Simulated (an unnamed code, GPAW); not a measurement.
# Work function of Rb/Pd(100) at several levels

Aim: the work function of both faces of Rb/Pd(100), and its spread over functionals and bases.

Calculated with GPAW 26.7.0 and the unnamed code; unnamed-code plane waves; slab in vacuum with a dipole correction, relaxation; PAW set soft_1, in the first sound run; inputs show where later runs differ.

Report form: the programs' logs are mostly left out.

### 1. Starting point

The cell holds 17 atoms: 16 Pd and 1 Rb. Its edges and angles: a = 5.501 Å, b = 5.501 Å, c = 25.064 Å, α = 90.0°, β = 90.0°, γ = 90.0°. Vacuum lies along c.

### 2. Relaxation

Forces are removed first; all later runs use this geometry. The lowest 12 atoms are held at bulk positions and keep their forces.

Input file input.yaml:

```yaml
crystal:
  lattice:
    - [5.5012907576, 0.0, 0.0]
    - [0.0, 5.5012907576, 0.0]
    - [0.0, 0.0, 25.0639480098]
  atoms:
    - { symbol: Pd, position: [0.25, 0.25, 0.3191835539] }
    - { symbol: Pd, position: [0.0, 0.0, 0.3967850554] }
    - { symbol: Pd, position: [0.25, 0.25, 0.474386557] }
    - { symbol: Pd, position: [0.0, 0.0, 0.5519880585] }
    - { symbol: Pd, position: [0.25, 0.75, 0.3191835539] }
    - { symbol: Pd, position: [0.0, 0.5, 0.3967850554] }
    - { symbol: Pd, position: [0.25, 0.75, 0.474386557] }
    - { symbol: Pd, position: [0.0, 0.5, 0.5519880585] }
    - { symbol: Pd, position: [0.75, 0.25, 0.3191835539] }
    - { symbol: Pd, position: [0.5, 0.0, 0.3967850554] }
    - { symbol: Pd, position: [0.75, 0.25, 0.474386557] }
    - { symbol: Pd, position: [0.5, 0.0, 0.5519880585] }
    - { symbol: Pd, position: [0.75, 0.75, 0.3191835539] }
    - { symbol: Pd, position: [0.5, 0.5, 0.3967850554] }
    - { symbol: Pd, position: [0.75, 0.75, 0.474386557] }
    - { symbol: Pd, position: [0.5, 0.5, 0.5519880585] }
    - { symbol: Rb, position: [0.25, 0.25, 0.6808164461] }
kpoints:
  mp_grid: { grid: [6, 6, 1] }
hamiltonian:
  xc: pbe
  pseudopotentials: { kind: paw, paw: { folder: soft_1 } }
scf:
  occupations: { method: fermi_dirac, width: 0.1 }
efield:
  axis: 3
  dipole_correction: true
  ramp_width: 0.05
relax:
  f_tol: 0.02
  max_steps: 60
  constraints: [{ sites: [0, 1, 2, 4, 5, 6, 8, 9, 10, 12, 13, 14] }]
output:
  write_potential: true
  write_density: true
  volumetric_format: npy
```

On the command line:

```sh
dft run input.yaml --threads 4 --pin off --max-ram 8192MiB --backend cpu --events-out ev --progress --plain --runs-dir out
```

Wall time 4 min (4 threads of Arm Neoverse V1, shared host); peak memory 3 GiB; 16 min of CPU time.

The steps of the relaxation:

```csv
step,energy less that of the first step (eV),largest force component (eV/Å)
1,0.0000,0.6732
2,-0.0959,0.6193
3,-0.2017,0.4278
4,-0.2579,0.1234
5,-0.2636,0.0503
6,-0.2642,0.0098
```

The run keeps the 8 symmetry operations that it works with, so distortions that break them were not tested.

The atoms that moved most (Å):

```csv
atom,dx,dy,dz,length
Rb17,0.000,0.000,-0.531,0.531
Pd16,0.007,0.007,0.050,0.051
Pd12,0.007,-0.007,0.050,0.051
Pd8,-0.007,0.007,0.050,0.051
Pd4,-0.007,-0.007,0.050,0.051
```

Final coordinates:

```
Pd Rb
1.0
     5.50129    0.00000    0.00000
     0.00000    5.50129    0.00000
     0.00000    0.00000   25.06395
Pd Rb
16 1
Direct
  0.25000 0.25000 0.31918
  0.00000 0.00000 0.39679
  0.25000 0.25000 0.47439
  0.99876 0.99876 0.55398
  0.25000 0.75000 0.31918
  0.00000 0.50000 0.39679
  0.25000 0.75000 0.47439
  0.99876 0.50124 0.55398
  0.75000 0.25000 0.31918
  0.50000 0.00000 0.39679
  0.75000 0.25000 0.47439
  0.50124 0.99876 0.55398
  0.75000 0.75000 0.31918
  0.50000 0.50000 0.39679
  0.75000 0.75000 0.47439
  0.50124 0.50124 0.55398
  0.25000 0.25000 0.65962
```

Numbers from this step:

- free energy: -114830.0151 eV
- smearing term TS: 1.007 eV
- symmetry operations: 8
- upper work function: 1.509 eV
- lower work function: 5.091 eV
- dipole along the normal: 0.5991 e·Å
- dipole field: 0.1429 V/Å
- vacuum level above: 5.858 eV
- vacuum level below: 9.440 eV

The electrostatic potential energy of an electron (with the applied field's), less the Fermi level, planar mean oscillates, so the rows of the table below give means over windows of 1 Å about each position, cut where the curve ends. Its maxima inside the range that stand out by 2 % of the span (Å: eV): 2.2: 5.09, 8.9: -1.38, 10.9: -1.60, 12.9: -0.866, 15.3: 2.87. Its minima: 7.9: -15.7, 9.9: -15.8, 11.8: -15.9, 13.9: -15.7, 16.6: -5.51.

Electrostatic potential energy of an electron (with the applied field's), less the Fermi level, planar mean against z; means over each step:

```csv
z (Å),"electrostatic potential energy of an electron (with the applied field's), less the Fermi level, planar mean (eV)"
0,4.03
1,5.05
2,5.09
3,5.09
4,5.09
5,5.07
6,4.80
7,0.259
8,-13.0
9,-4.57
10,-13.2
11,-4.95
12,-12.9
13,-4.18
14,-12.7
15,0.931
16,-1.07
17,-2.59
18,1.01
19,1.39
20,1.47
21,1.50
22,1.51
23,1.51
24,1.52
```

The valence density, planar mean oscillates, so the rows of the table below give means over windows of 1.95 Å about each position, cut where the curve ends. Its maxima inside the range that stand out by 2 % of the span (Å: e/Å³): 7.9: 2.26, 9.9: 2.29, 11.8: 2.29, 13.9: 2.28, 16.6: 0.188. Its minima: 8.9: 0.374, 10.9: 0.371, 12.9: 0.344, 15.5: 0.0646.

The valence density, planar mean by z; means over each step:

```csv
z (Å),"valence density, planar mean (e/Å³)"
2.92,6.4e-6
4.87,0.00109
6.82,0.386
8.77,1.22
10.72,1.23
12.67,1.18
14.62,0.880
16.57,0.135
18.52,0.00591
20.47,2.0e-4
```

The relaxation lowered the energy of the cell by 0.264 eV.

### 3. Plane waves, PBE

With the geometry fixed, the planar mean of the potential gives the vacuum level on each side.

This step: GPAW, PAW setups; slab in vacuum (GPAW 26.7.0).

Input file run.py:

```python
import json
import numpy as np
from ase import Atoms
from gpaw import GPAW, PW

slab = Atoms(
    ['Pd', 'Pd', 'Pd', 'Pd', 'Pd', 'Pd', 'Pd', 'Pd', 'Pd', 'Pd', 'Pd', 'Pd', 'Pd', 'Pd', 'Pd', 'Pd', 'Rb'],
    positions=[
        [1.37532, 1.37532, 8.00000],
        [0.00000, 0.00000, 9.94500],
        [1.37532, 1.37532, 11.89000],
        [-0.00685, -0.00685, 13.88484],
        [1.37532, 4.12597, 8.00000],
        [0.00000, 2.75065, 9.94500],
        [1.37532, 4.12597, 11.89000],
        [-0.00685, 2.75749, 13.88484],
        [4.12597, 1.37532, 8.00000],
        [2.75065, 0.00000, 9.94500],
        [4.12597, 1.37532, 11.89000],
        [2.75749, -0.00685, 13.88484],
        [4.12597, 4.12597, 8.00000],
        [2.75065, 2.75065, 9.94500],
        [4.12597, 4.12597, 11.89000],
        [2.75749, 2.75749, 13.88484],
        [1.37532, 1.37532, 16.53268]],
    cell=[[5.50129, 0.0, 0.0], [0.0, 5.50129, 0.0], [0.0, 0.0, 25.06395]],
    pbc=[True, True, False])

slab.calc = GPAW(mode=PW(400), xc='PBE', kpts={'size': (6, 6, 1), 'gamma': True},
                 occupations={'name': 'fermi-dirac', 'width': 0.1}, nbands='160%',
                 convergence={'density': 1e-05}, maxiter=200,
                 poissonsolver={'dipolelayer': 'xy'},
                 symmetry={'tolerance': 1e-3}, txt='slab.txt')
result = {}
energy = slab.get_potential_energy()
fermi = slab.calc.get_fermi_level()
v = slab.calc.get_electrostatic_potential().mean((0, 1)) - fermi
n = slab.calc.get_pseudo_density().mean((0, 1))
L = slab.cell[2, 2]
z = np.arange(len(v)) * L / len(v)
low, high = slab.positions[:, 2].min(), slab.positions[:, 2].max()
below, above = np.interp([low - 5.8, high + 5.8], z, v)
slopes = [np.interp(x, z, np.gradient(v, z)) for x in (low - 5.8, high + 5.8)]
eps = np.array([[slab.calc.get_eigenvalues(k, s) for k in range(len(slab.calc.get_ibz_k_points()))]
                for s in range(slab.calc.get_number_of_spins())]) - fermi
top, bottom = eps[eps < 0].max(), eps[eps > 0].min()
dipole = slab.get_dipole_moment()[2]
print(f'energy {energy:.4f} eV, Fermi level {fermi:.4f} eV, dipole {dipole:.5f} e A')
print(f'potential 5.8 A off the faces, from the Fermi level: lower {below:.4f} eV, upper {above:.4f} eV')
print(f'slope of the potential there: lower {slopes[0]:.5f}, upper {slopes[1]:.5f} eV/A')
print(f'nearest levels on the mesh: {top:.4f} and {bottom:.4f} eV')
print('magnetic moment', round(slab.get_magnetic_moment(), 3))
result.update(energy=energy, fermi=fermi, dipole=dipole, below=below, above=above, slopes=slopes, edges=[top, bottom],
              z=z.tolist(), v=v.tolist(), n=n.tolist(), positions=slab.positions.tolist(),
              forces=slab.get_forces(apply_constraint=False).tolist(), moments=slab.get_magnetic_moments().tolist())
json.dump(result, open('result.json', 'w'))
```

On the command line:

```sh
OMP_NUM_THREADS=1 OPENBLAS_NUM_THREADS=1 python run.py
```

Numbers from this step:

- dipole along the normal: 0.5982 e·Å
- levels nearest the Fermi level on the mesh: -0.001496, 0.007247 eV from the Fermi level
- lower work function: 5.089 eV

The electrostatic potential energy of an electron (without an applied field's), less the Fermi level, planar mean oscillates, so the rows of the table below give means over windows of 1 Å about each position, cut where the curve ends. Its maxima inside the range that stand out by 2 % of the span (Å: eV): 1.8: 5.09, 9.0: -1.07, 11.0: -1.36, 12.8: -0.686, 15.2: 2.87. Its minima: 8.0: -19.2, 9.9: -19.5, 11.9: -19.5, 13.9: -19.3, 16.6: -4.60.

The electrostatic potential energy of an electron (without an applied field's), less the Fermi level, planar mean by z; means over each step:

z (Å), electrostatic potential energy of an electron (without an applied field's), less the Fermi level, planar mean (eV) and a bar from the least value:
```
        0        4.4 #############################
        1        5.1 ##############################
        2        5.1 ##############################
        3        5.1 ##############################
        4        5.1 ##############################
        5        5.1 ##############################
        6        4.8 ##############################
        7        0.6 #######################
        8      -14.7 
        9       -3.8 #################
       10      -14.9 
       11       -4.2 ################
       12      -14.6 
       13       -3.5 #################
       14      -14.2 #
       15        1.2 ########################
       16       -0.7 #####################
       17       -2.2 ###################
       18        1.0 ########################
       19        1.4 ########################
       20        1.5 #########################
       21        1.5 #########################
       22        1.5 #########################
       23        1.5 #########################
       24        1.5 #########################
```

The pseudo valence density, planar mean oscillates, so the rows of the table below give means over windows of 1.98 Å about each position, cut where the curve ends. Its maxima inside the range that stand out by 2 % of the span (Å: e/Å³): 7.9: 2.35, 10.0: 2.33, 11.9: 2.41, 13.8: 2.27, 16.5: 0.215. Its minima: 9.0: 0.353, 10.9: 0.356, 12.9: 0.333, 15.5: 0.0642.

Table of pseudo valence density, planar mean by z; means over each step:

```csv
z (Å),"pseudo valence density, planar mean (e/Å³)"
2.97,7.9e-6
4.95,0.00145
6.93,0.443
8.91,1.11
10.89,1.11
12.87,1.05
14.85,0.584
16.83,0.126
18.81,0.00280
20.79,1.4e-4
```

Force by atom:

```csv
atom,x (eV/Å),y (eV/Å),z (eV/Å),size
Pd1,0.000,0.000,-0.192,0.192
Pd2,0.000,0.000,-0.130,0.130
Pd3,0.000,0.000,0.410,0.410
Pd4,-0.007,-0.007,-0.003,0.010
Pd5,0.000,0.000,-0.195,0.195
Pd6,0.000,0.000,-0.130,0.130
Pd7,0.000,0.000,0.336,0.336
Pd8,-0.007,0.007,-0.003,0.010
Pd9,0.000,0.000,-0.195,0.195
Pd10,0.000,0.000,-0.130,0.130
Pd11,0.000,0.000,0.336,0.336
Pd12,0.007,-0.007,-0.003,0.010
Pd13,0.000,0.000,-0.199,0.199
Pd14,0.000,0.000,-0.130,0.130
Pd15,0.000,0.000,0.217,0.217
Pd16,0.007,0.007,-0.003,0.010
Rb17,0.000,0.000,0.034,0.034
```

The potential is flat to 0.002 eV/Å where it is read, so the vacuum is wide enough. The geometry is the other program's minimum; here the largest force on a free atom is 0.034 eV/Å.

### 4. Self-consistent run: xc = "revPBE"

The same geometry under revPBE, to see how far the functional moves the levels against the vacuum.

Edit run.py of step 3 so:

```diff
@@ -28,3 +28,3 @@
 
-slab.calc = GPAW(mode=PW(400), xc='PBE', kpts={'size': (6, 6, 1), 'gamma': True},
+slab.calc = GPAW(mode=PW(400), xc='revPBE', kpts={'size': (6, 6, 1), 'gamma': True},
                  occupations={'name': 'fermi-dirac', 'width': 0.1}, nbands='160%',
```

Numbers from this step:

- dipole along the normal: 0.5916 e·Å
- levels nearest the Fermi level on the mesh: -0.002941, 0.006176 eV from the Fermi level
- upper work function: 1.380 eV
- lower work function: 4.921 eV

The electrostatic potential energy of an electron (without an applied field's), less the Fermi level, planar mean oscillates, so the rows of the table below give means over windows of 1 Å about each position, cut where the curve ends. Its maxima inside the range that stand out by 2 % of the span (Å: eV): 1.8: 4.92, 9.0: -1.15, 11.0: -1.45, 12.8: -0.778, 15.2: 2.73. Its minima: 8.0: -19.2, 9.9: -19.5, 11.9: -19.5, 13.9: -19.3, 16.6: -4.78.

Electrostatic potential energy of an electron (without an applied field's), less the Fermi level, planar mean against z; means over each step:

z (Å), electrostatic potential energy of an electron (without an applied field's), less the Fermi level, planar mean (eV) and a bar from the least value:
```
        0        4.3 #############################
        1        4.9 ##############################
        2        4.9 ##############################
        3        4.9 ##############################
        4        4.9 ##############################
        5        4.9 ##############################
        6        4.6 ##############################
        7        0.5 #######################
        8      -14.7 
        9       -3.9 #################
       10      -15.0 
       11       -4.3 ################
       12      -14.7 
       13       -3.6 #################
       14      -14.3 #
       15        1.1 ########################
       16       -0.9 #####################
       17       -2.4 ###################
       18        0.8 ########################
       19        1.2 ########################
       20        1.3 #########################
       21        1.4 #########################
       22        1.4 #########################
       23        1.4 #########################
       24        1.4 #########################
```

The pseudo valence density, planar mean oscillates, so the rows of the table below give means over windows of 1.98 Å about each position, cut where the curve ends. Its maxima inside the range that stand out by 2 % of the span (Å: e/Å³): 7.9: 2.35, 10.0: 2.33, 11.9: 2.41, 13.8: 2.27, 16.5: 0.215. Its minima: 9.0: 0.352, 10.9: 0.355, 12.9: 0.332, 15.5: 0.0639.

Pseudo valence density, planar mean against z; means over each step:

```csv
z (Å),"pseudo valence density, planar mean (e/Å³)"
2.97,8.4e-6
4.95,0.00141
6.93,0.443
8.91,1.11
10.89,1.11
12.87,1.05
14.85,0.584
16.83,0.126
18.81,0.00280
20.79,1.6e-4
```

Force by atom:

```csv
atom,x (eV/Å),y (eV/Å),z (eV/Å),size
Pd1,0.000,0.000,-0.371,0.371
Pd2,0.000,0.000,-0.125,0.125
Pd3,0.000,0.000,0.413,0.413
Pd4,-0.013,-0.013,0.128,0.130
Pd5,0.000,0.000,-0.374,0.374
Pd6,0.000,0.000,-0.125,0.125
Pd7,0.000,0.000,0.337,0.337
Pd8,-0.013,0.013,0.128,0.130
Pd9,0.000,0.000,-0.374,0.374
Pd10,0.000,0.000,-0.125,0.125
Pd11,0.000,0.000,0.337,0.337
Pd12,0.013,-0.013,0.128,0.130
Pd13,0.000,0.000,-0.378,0.378
Pd14,0.000,0.000,-0.125,0.125
Pd15,0.000,0.000,0.217,0.217
Pd16,0.013,0.013,0.128,0.130
Rb17,0.000,0.000,0.181,0.181
```

The upper face's work function is 1.380 eV, against 1.509 eV in the first plane-wave PBE run at this geometry.

### 5. OptPBE vdW: xc = "optPBE-vdW"

The same geometry under optPBE-vdW, to see how far the functional moves the levels against the vacuum (the van der Waals functionals take revPBE setups).

Edit run.py of step 4 so:

```diff
@@ -28,3 +28,3 @@
 
-slab.calc = GPAW(mode=PW(400), xc='revPBE', kpts={'size': (6, 6, 1), 'gamma': True},
+slab.calc = GPAW(mode=PW(400), xc='optPBE-vdW', kpts={'size': (6, 6, 1), 'gamma': True},
                  occupations={'name': 'fermi-dirac', 'width': 0.1}, nbands='160%',
```

This step gave:

```yaml
dipole_along_the_normal: 0.5671 e·Å
levels_nearest_the_fermi_level_on_the_mesh: -0.004292, 0.003521 eV from the Fermi level
upper_work_function: 1.877 eV
lower_work_function: 5.272 eV
```

The upper face's work function is 1.877 eV, against 1.509 eV in the first plane-wave PBE run at this geometry.

### 6. Self-consistent run: xc = "vdW-DF2"

The same geometry under vdW-DF2, to see how far the functional moves the levels against the vacuum (the van der Waals functionals take revPBE setups).

Edit run.py of step 5 so:

```diff
@@ -28,3 +28,3 @@
 
-slab.calc = GPAW(mode=PW(400), xc='optPBE-vdW', kpts={'size': (6, 6, 1), 'gamma': True},
+slab.calc = GPAW(mode=PW(400), xc='vdW-DF2', kpts={'size': (6, 6, 1), 'gamma': True},
                  occupations={'name': 'fermi-dirac', 'width': 0.1}, nbands='160%',
```

Numbers from this step:

| Property | Result |
| --- | --- |
| dipole along the normal | 0.5602 e·Å |
| levels nearest the Fermi level on the mesh | -5.68e-4, 0.005930 eV from the Fermi level |
| upper work function | 2.131 eV |
| lower work function | 5.484 eV |

The upper face's work function is 2.131 eV, against 1.509 eV in the first plane-wave PBE run at this geometry.

### 7. All levels side by side

Results by setting:

```csv
no.,run,upper work function (eV),lower work function (eV)
1,pw,1.509,5.089
2,revPBE,1.380,4.921
3,optPBE vdW,1.877,5.272
4,vdW DF2,2.131,5.484
```

### 8. Real-space grid

A real-space grid is a second complete basis, so it checks the plane-wave result.

Edit run.py of step 6 so:

```diff
@@ -3,3 +3,3 @@
 from ase import Atoms
-from gpaw import GPAW, PW
+from gpaw import GPAW
 
@@ -28,3 +28,3 @@
 
-slab.calc = GPAW(mode=PW(400), xc='vdW-DF2', kpts={'size': (6, 6, 1), 'gamma': True},
+slab.calc = GPAW(mode='fd', h=0.18, xc='PBE', kpts={'size': (6, 6, 1), 'gamma': True},
                  occupations={'name': 'fermi-dirac', 'width': 0.1}, nbands='160%',
```

The run was cut off at its time limit.

(Part 1 of 2 ends here.)

[Logs are printed without paths, hosts, clocks, repeated set-up lines and the standing remarks that a program may print on its own settings, such as how far it seeks lower states.]

[Hosts, paths, dates, database ids (printed as entryN), source tags and the programs' standing remarks are cut or masked in the printed files.]
